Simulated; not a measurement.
Computed results, one entry a study.

```xyz
4
Lattice="3.996 0.000 0.000 -1.998 3.461 0.000 0.000 0.000 34.100" Properties=species:S:1:pos:R:3 subject="InSe monolayer: from the cell to its phonons" method="DFT PBEsol, scalar-relativistic, plane waves, PAW" program="unnamed code" settings_of_one_run="cutoff 420 eV, 9×9×1 k-mesh, 3×3×1 q-mesh, fixed occupations" cost="4 runs, 23 min in all on 8 threads of Arm Neoverse V2, shared host (the runs of this entry)" notes="Values taken over the cell’s volume include its vacuum. The program’s warnings: phonon interpolation lacks quadrupole term, symmetry narrowed by fft grid and vibrations at or below zero. In a sheet or slab the interpolated bending branch near Γ is rough, since the rotational sum rule isn’t imposed. The starting cell was built on a prototype and not taken from a measurement. These are harmonic frequencies at zero temperature: anharmonic shifts, linewidths and thermal expansion are left out." space_group_after_relaxation_within_0p01_a="P-6m2" area_per_atom="3.46 Å²" gap_on_the_k_mesh="1.65 eV" highest_optical_mode_at_the_zone_centre_no_lo_to_term="226 cm⁻¹" lowest_optical_zone_centre_mode="36.3 cm⁻¹" largest_born_charge_third_of_the_trace="1.64 e" lowest_mode_on_the_q_mesh_acoustic_modes_at_gamma_apart="36.3 cm⁻¹" highest_frequency_on_the_path_or_at_a_solved_wavevector="226 cm⁻¹" imaginary_modes_on_the_3x3x1_q_mesh="none"
In    0.000    2.307   12.387
In    0.000    2.307    9.613
Se    1.998    1.154   13.670
Se    1.998    1.154    8.330
```

[Logs are printed without paths, hosts, clocks, repeated set-up lines and the standing remarks that a program may print on its own settings, such as how far it seeks lower states.]

[Hosts, paths, dates, database ids (printed as entryN), source tags and the programs' standing remarks are cut or masked in the printed files.]
